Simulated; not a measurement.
# CsH (rocksalt (001) film, 3 layers): band gap by G0W0 on LDA, part 2 of 2

Aim: the quasiparticle gap of CsH (rocksalt (001) film, 3 layers), starting from LDA.

LDA, then G0W0 on it, plane waves, PAW. Known limits of the many-body steps: not at the basis limit; coarse mesh for a sheet; no spin-orbit coupling.

So far. Step 3 (Bands along the symmetry lines): The gap is direct, at (0.500, 0.000, 0.000).

### Step 4. One-shot GW

Now the one-shot GW correction: screening in the RPA, then the self-energy of the levels asked for.

This step: G0W0 on LDA, plane waves, PAW.

File input.yaml:

```yaml
crystal:
  lattice:
    - [4.5085128368, 0.0, 0.0]
    - [0.0, 4.5085128368, 0.0]
    - [0.0, 0.0, 35.3]
  atoms:
    - { symbol: Cs, position: [0.0, 0.0, 0.4145162091] }
    - { symbol: H, position: [0.5, 0.5, 0.4155705441] }
    - { symbol: Cs, position: [0.5, 0.5, 0.5] }
    - { symbol: H, position: [0.0, 0.0, 0.5] }
    - { symbol: Cs, position: [0.0, 0.0, 0.5854837909] }
    - { symbol: H, position: [0.5, 0.5, 0.5844294559] }
  periodic: [true, true, false]
kpoints:
  mp_grid: { grid: [4, 4, 1] }
hamiltonian:
  xc: lda
scf:
  occupations: { method: fixed }
  convergence: { dr2_threshold: 1.0e-10 }
gw:
  n_empty_bands: 491
  ecut_chi: 45.0
  qp_bands: [v2, c2]
  qp_kpoints: band_edges
  screening: { model: contour_deformation }
```

On the command line:

```console
$ dft run input.yaml --threads 4 --pin off --max-ram 17510MiB --backend cpu --events-out ev --progress --plain --runs-dir out
```

Numbers of over 12 decimals in the logs are rounded to 6 here.

What it wrote:

```text
[...]
Crystal: 6 atoms, lattice volume = 717.532 Å³
Basis set: ecut = 420 eV, 14101 PW (Γ)
Bands: 21, of which v1, the nominal top of the filled ones, is band 15 counted from 1 (14 counted from 0)
Symmetry: 16 space group operations
[...]
k-points: 6 of 16
[...]
SCF iter   1: F=—  HF=-16562.345873 eV  |F-HF|=—  |Δ(HF+E_count)|=         —  Δρ=3.92e-3  dr2=1.18e-1  ethr=1.77e-3  ⟨swp⟩=7.3  Hψ=717  notcnv=0  defer=24
[...]
SCF iter  10: F=-16562.308100 eV  HF=-16562.308100 eV  |F-HF|=7.28e-12  |Δ(HF+E_count)|=  1.46e-10  Δρ=1.88e-8  dr2=5.64e-12  ethr=1.00e-12  ⟨swp⟩=21.3  Hψ=1083  notcnv=0
SCF 1 converged in 10 iterations: F = -16562.308100 eV  dr2 = 5.64e-12
[...]
G₀W₀ screening: q 1/6
[... further progress lines ...]
SCF converged after 10 iterations
Free energy (F): -16562.308100 eV
[...]
Internal energy: -16562.308100 eV  (E = F + TS)
E sigma→0 (E₀):  -16562.308100 eV
Fermi energy:    -3.306548 eV
[...]
--- Band table (eV; the first three rows and the last of 6) ---
  k-point 0: bands = [... 11 lower, -11.3337, -5.0409, -4.5488, -4.4119, -0.7434 (-0.7446°), -0.7314 (-0.7327°), -0.4659 (-0.4659°), 0.2638, ... 2 higher]
  k-point 1: bands = [... 11 lower, -11.3434, -4.4798, -4.1266, -3.9217, -0.6809 (-0.6810°), -0.5913 (-0.5915°), -0.1022 (-0.1035°), 0.0089 (0.0072°), ... 2 higher]
  k-point 2: bands = [... 11 lower, -11.3667, -3.7870, -3.6724, -3.3065, -1.1737, -1.1703, -0.4975, 0.0461 (0.0461°), ... 2 higher]
  k-point 5: bands = [... 11 lower, -11.5386, -4.5220, -4.4184, -4.0530, -0.2500, -0.2500, 0.5861, 0.5861, ... 2 higher]
  ° read free of the cell's end (the report's vacuum.weakly_bound_levels)
--- G₀W₀: contour deformation, 6 samples at zero and on the imaginary axis and 1 off it, 16 q-points, 491 empty bands' worth ---
  eigenvalues of the whole cell's RPA ε∞ on this k-mesh (on a slab, of 1 + 4πα/V) = 1.1837, 1.5980, 1.5980; static W/v taken at q = 0 is 0.723778
  gw.qp_kpoints: band_edges: 6 of 6 stored k-points solved, in 2 passes; an edge of the gap read off the rows below is read off those points alone
  `?` marks the rows in doubt; gw_qp.tsv's column doubts and the gw_qp event give each row's grounds
    ik  band        ε_KS         Σx   Σc(E_QP)       V_xc       Z   E_QP_lin       E_QP  E_QP is
     0    14     -4.5488   -12.9668     2.3010    -9.4510  0.7222    -5.8546    -5.7637  root
     0    15     -4.4119   -12.7464     2.1286    -9.4184  0.7252    -5.7019    -5.6113  root
     0    16     -0.7434    -1.2946    -1.3424    -3.2472  0.8770    -0.1249    -0.1332  root
     0    17     -0.7314    -1.2087    -1.3214    -3.1157  0.8800    -0.1381    -0.1457  root
     1    14     -4.1266   -13.2529     2.1493    -9.8882  0.7343    -5.4165    -5.3421  root
     1    15     -3.9217   -13.0214     1.9573    -9.8648  0.7400    -5.1910    -5.1210  root
     1    16     -0.6809    -2.5889    -2.2668    -5.8446  0.8407     0.3363     0.3080  root
     1    17     -0.5913    -2.5326    -1.9943    -5.4339  0.8445     0.3379     0.3155  root
     2    14     -3.6724   -13.6367     2.0604   -10.3608  0.7392    -4.9576    -4.8877  root
     2    15     -3.3065   -13.7391     1.9740   -10.5454  0.7480    -4.5861    -4.5262  root
     2    16     -1.1737    -3.5149    -2.8480    -7.5321  0.8223     0.0362    -0.0045  root
     2    17     -1.1703    -3.5293    -2.8335    -7.5557  0.8235     0.0656     0.0226  root
     3    14     -4.0541   -13.3914     2.1770    -9.9903  0.7335    -5.3533    -5.2781  root
     3    15     -3.7723   -13.3322     2.0366   -10.0734  0.7396    -5.0644    -4.9945  root
     3    16     -0.3723    -2.4446    -2.2372    -5.6767  0.8418     0.6521     0.6226  root
     3    17     -0.3061    -2.5721    -2.2130    -5.7713  0.8408     0.7086     0.6801  root
     4    14     -4.0674   -13.1704     2.1844    -9.7647  0.7269    -5.3719    -5.2888  root
     4    15     -3.7085   -13.3127     2.0597   -10.0282  0.7383    -5.0048    -4.9334  root
     4    16     -0.4619    -3.8665    -3.0528    -8.1677  0.8134     0.8425     0.7865  root
     4    17     -0.3953    -3.5765    -2.8718    -7.6597  0.8180     0.8681     0.8160  root
     5    14     -4.4184   -12.8369     2.3442    -9.2758  0.7127    -5.7360    -5.6353  root ?
     5    15     -4.0530   -13.0736     2.1933    -9.6493  0.7271    -5.3678    -5.2840  root
     5    16     -0.2500    -3.5994    -3.1573    -8.0529  0.8095     1.1107     1.0462  root
     5    17     -0.2500    -3.5994    -3.1573    -8.0529  0.8095     1.1107     1.0462  root
```

It took 2.6 min on 4 threads of Arm Neoverse V2, shared host; peak memory 4.8 GiB.

This step gave:

* bands summed: 506
* plane waves in the screening matrix: 531
* q-points in the mesh: 16
* G0W0 gap on the mesh: 4.380 eV
* k of the valence top: 0, -0.5, 0
* k of the conduction bottom: 0, 0, 0
* starting gap on the mesh: 2.133 eV
* Z at the valence top: 0.7480
* Z at the conduction bottom: 0.8800
* least direct G0W0 gap on the computed points: 4.522 eV

The gap on the mesh goes from 2.13 eV to 4.38 eV, a correction of +2.25 eV, though a band edge has moved to another state.

Limits: finite bands, cutoff and mesh; coarse mesh for a sheet; no spin-orbit coupling. v1 is the top filled band, c1 the lowest empty one. The levels before and after the correction (eV, zero at the valence-band top of each column):

```tsv
	conduction bottom	valence top
Kohn-Sham	2.13	0.00
G0W0	4.38	0.00
```

```tsv
	level	occupation	energy (eV)
Kohn-Sham	Γ v2	2	-1.242
Kohn-Sham	Γ v1	2	-1.105
Kohn-Sham	Γ c1	0	2.563
Kohn-Sham	Γ c2	0	2.575
Kohn-Sham	(0 -0.5 0) v2	2	-0.366
Kohn-Sham	(0 -0.5 0) v1	2	0.000
Kohn-Sham	(0 -0.5 0) c1	0	2.133
Kohn-Sham	(0 -0.5 0) c2	0	2.136
G0W0	Γ v2	2	-1.238
G0W0	Γ v1	2	-1.085
G0W0	Γ c1	0	4.393
G0W0	Γ c2	0	4.380
G0W0	(0 -0.5 0) v2	2	-0.362
G0W0	(0 -0.5 0) v1	2	0.000
G0W0	(0 -0.5 0) c1	0	4.522
G0W0	(0 -0.5 0) c2	0	4.549
```

How the two edges are built up, in eV (the quasiparticle level is the starting level plus Σx plus Σc less Vxc):

```tsv
run	edge	start	Σx	Σc	Vxc	Z	QP
G0W0	valence top	-3.31	-13.74	1.97	-10.55	0.75	-4.53
G0W0	conduction bottom	-0.73	-1.21	-1.32	-3.12	0.88	-0.15
```

 Where G0W0 reorders the edges (G0W0), the two states listed lie further apart at the start than the starting gap.

### Step 5. Spin-orbit coupling

The many-body steps leave out spin-orbit coupling, so its effect is taken from a two-component run, with twice the bands.

This step: DFT, LDA with spin-orbit coupling, plane waves, PAW.

input.yaml, the sections that differ from step 4:

```yaml
kpoints:
  mp_grid: { grid: [4, 4, 1] }
  band_path:
    path: [[0.0, 0.0, 0.0], [0.5, 0.0, 0.0], [0.5, 0.5, 0.0], [0.0, 0.5, 0.0]]
    npoints: 1
scf:
  occupations: { method: fixed }
  n_extra_bands: 12
magnetization:
  noncollinear: true
  spin_orbit: true
output:
  eigenvalues: true
  forces: true
  stress: true
  write_density: true
  write_potential: true
  elf: true
  volumetric_format: npy
# crystal, hamiltonian: as in step 4
# gw: removed
```

What it wrote:

```text
[...]
non-collinear run that drives no moment, with spin-orbit: no starting moment large enough to seed its density (crystal.atoms[].spin), no starting occupations that ask for one, no magnetisation constraint and no magnetic field, so the semilocal B_xc is pinned to zero
Crystal: 6 atoms, lattice volume = 717.532 Å³
Basis set: ecut = 420 eV, 14101 PW (Γ)
Bands: 42, of which v1, the nominal top of the filled ones, is band 30 counted from 1 (29 counted from 0)
Symmetry: 16 space group operations + 16 with time reversal
[...]
k-points: 6 of 16
Projection manifold: j_resolved (fully-relativistic pseudo-atomic orbitals)
[...]
SCF iter   1: F=—  HF=-16577.328406 eV  |F-HF|=—  |Δ(HF+E_count)|=         —  Δρ=2.19e-2  dr2=6.99e0  dr2_m=0.00e0 (ungated)  ethr=3.10e-3  |M|=0.00e0 ∫|m|=0.00e0 μB  |m|>n=0.0e0 m-floor=0.0e0 τ_xc=0.0e0  β_m=0.30  ⟨swp⟩=9.2  Hψ=690  notcnv=0  defer=50
[...]
spin=Noncollinear: Resta preconditioning applied to the charge; magnetization (m_x, m_y, m_z) channels mix plain (no charge-response kernel on spin).
SCF iter   2: F=—  HF=-16575.339879 eV  |F-HF|=—  |Δ(HF+E_count)|=    1.99e0  Δρ=1.07e-2  dr2=2.02e0  dr2_m=0.00e0 (ungated)  ethr=3.10e-3  |M|=0.00e0 ∫|m|=0.00e0 μB  |m|>n=0.0e0 m-floor=0.0e0 τ_xc=0.0e0  β_m=0.47  ⟨swp⟩=5.0  Hψ=278  notcnv=0  defer=48
[...]
SCF iter   8: F=-16574.615813 eV  HF=-16574.615813 eV  |F-HF|=1.67e-8  |Δ(HF+E_count)|=   1.14e-7  Δρ=1.72e-6  dr2=4.33e-8  dr2_m=0.00e0 (ungated)  ethr=3.33e-10  |M|=0.00e0 ∫|m|=0.00e0 μB  |m|>n=0.0e0 m-floor=0.0e0 τ_xc=0.0e0  ⟨swp⟩=45.5  Hψ=1912  notcnv=0
SCF 1 converged in 8 iterations: F = -16574.615813 eV  dr2 = 4.33e-8
[...]
SCF converged after 8 iterations
Magnetization: |M| = 0.0000 μB,  M = (+0.0000, +0.0000, +0.0000) μB
Absolute magnetization: 0.0000 μB (∫|m|)
  site 0: m = (+0.0000, +0.0000, +0.0000) μB, |m| = 0.0000 μB  (R = 1.24 Å)
  site 1: m = (+0.0000, +0.0000, +0.0000) μB, |m| = 0.0000 μB  (R = 1.23 Å)
  site 2: m = (+0.0000, +0.0000, +0.0000) μB, |m| = 0.0000 μB  (R = 1.23 Å)
  site 3: m = (+0.0000, +0.0000, +0.0000) μB, |m| = 0.0000 μB  (R = 1.24 Å)
  site 4: m = (+0.0000, +0.0000, +0.0000) μB, |m| = 0.0000 μB  (R = 1.24 Å)
  site 5: m = (+0.0000, +0.0000, +0.0000) μB, |m| = 0.0000 μB  (R = 1.23 Å)
Free energy (F): -16574.615813 eV
[...]
Internal energy: -16574.615813 eV  (E = F + TS)
E sigma→0 (E₀):  -16574.615813 eV
Fermi energy:    -3.307683 eV
[...]
--- Forces (eV/Å), atoms counted from 1 ---
  atom   1  Cs     0.00000000     0.00000000     0.00218205
  atom   2  H      0.00000000     0.00000000    -0.00193119
  atom   3  Cs     0.00000000     0.00000000     0.00000000
  atom   4  H     -0.00000000     0.00000000     0.00000000
  atom   5  Cs     0.00000000     0.00000000    -0.00218205
  atom   6  H      0.00000000     0.00000000     0.00193119
  max |Σ_I F_I| component: 6.29e-29 eV/Å
--- 2D stress c σ (N/m, compression-positive) ---
       -1.510033       0.000000       0.000000
        0.000000      -1.510033       0.000000
        0.000000       0.000000       0.000000
  P = ½ c Tr σ = -1.5100 N/m
--- Band table (eV; the first three rows and the last of 6) ---
  k-point 0: bands = [... 26 lower, -4.5505, -4.5505, -4.4123, -4.4123, -0.7458 (-0.7470°), -0.7458 (-0.7470°), -0.7343 (-0.7356°), -0.7343 (-0.7356°), ... 8 higher]
  k-point 1: bands = [... 26 lower, -4.1283, -4.1283, -3.9221, -3.9221, -0.6843 (-0.6844°), -0.6843 (-0.6844°), -0.5922 (-0.5924°), -0.5922 (-0.5924°), ... 8 higher]
  k-point 2: bands = [... 26 lower, -3.6738, -3.6738, -3.3077, -3.3077, -1.1763, -1.1763, -1.1686, -1.1686, ... 8 higher]
  k-point 5: bands = [... 26 lower, -4.4211, -4.4211, -4.0559, -4.0559, -0.2678, -0.2678, -0.2361, -0.2361, ... 8 higher]
  ° read free of the cell's end (the report's vacuum.weakly_bound_levels)
```

It took 27 s on 4 threads; peak memory 2.2 GiB.

This step gave:

* gap: 2.131 eV
* valence top at: X
* conduction bottom at: X
* least direct gap: 2.131 eV
* cell height: 35.3 Å
* thickness between outer atoms: 6.035 Å
* ionisation potential (top face): 3.308 eV
* electron affinity (top face): 1.176 eV

The gap is that of LDA.

With spin-orbit coupling the LDA gap goes from 2.133 eV to 2.131 eV, a change of −0.002 eV, read at the same corners and edge points and on the mesh. Added to the G0W0 gap, 4.380 eV, it gives 4.379 eV.

### Step 6. Results

| Item | Value |
| --- | --- |
| LDA gap | 2.13 eV, direct |
| G0W0 gap on the mesh | 4.38 eV, from k = (0.000, -0.500, 0.000) to k = Γ |
| with the spin-orbit change | 4.38 eV |
| GW settings | 4×4×1 mesh, 491 empty bands, screening to 45 eV |
| known limits | not at the basis limit; coarse mesh for a sheet |

What this shows: G0W0 changes the gap by +2.25 eV, from 2.13 eV to 4.38 eV on the mesh. The two states that bound the G0W0 gap shift by −1.22 and +0.59 eV on the run's own scale; in a sheet such absolute shifts are far from their band limit. G0W0 reorders the edges: its gap runs from (0.000, -0.500, 0.000) to Γ, states that lie 2.58 eV apart in LDA. Like for like they move by +1.81 eV; the correction varies over the zone, so a rigid shift is only rough here. Z is 0.75 and 0.88 at the edges, as usual for well-defined quasiparticles. The GW step took 2.6 min, about 21 times the 7.2 s of the LDA step. Bands and cutoff are finite, so the gap is not at the basis limit. The miss can reach some tenths of an eV and take either sign; the mesh is an error of its own. In a film the band edges may be surface states, so its gap need not approach the bulk's. At these cutoffs the gaps of films stand short of the band limit, often by tenths of an eV, while the trend with thickness is less touched. The mesh in the plane is coarse for a sheet; gap and any exciton binding can still move on denser ones.

[Paths, hosts, dates, memory and timing lines, banners, echoed tables and standing remarks are left out of the program output.]

[Logs are printed without paths, hosts, clocks, repeated set-up lines and the standing remarks that a program may print on its own settings, such as how far it seeks lower states.]

[Runs of the session that timed out or met a known fault of the program may be left out.]

[Cells called generated may have been cut or substituted from an entry of the Crystallography Open Database or the Materials Project.]

[Hosts, paths, dates, database ids (printed as entryN), source tags and the programs' standing remarks are cut or masked in the printed files.]
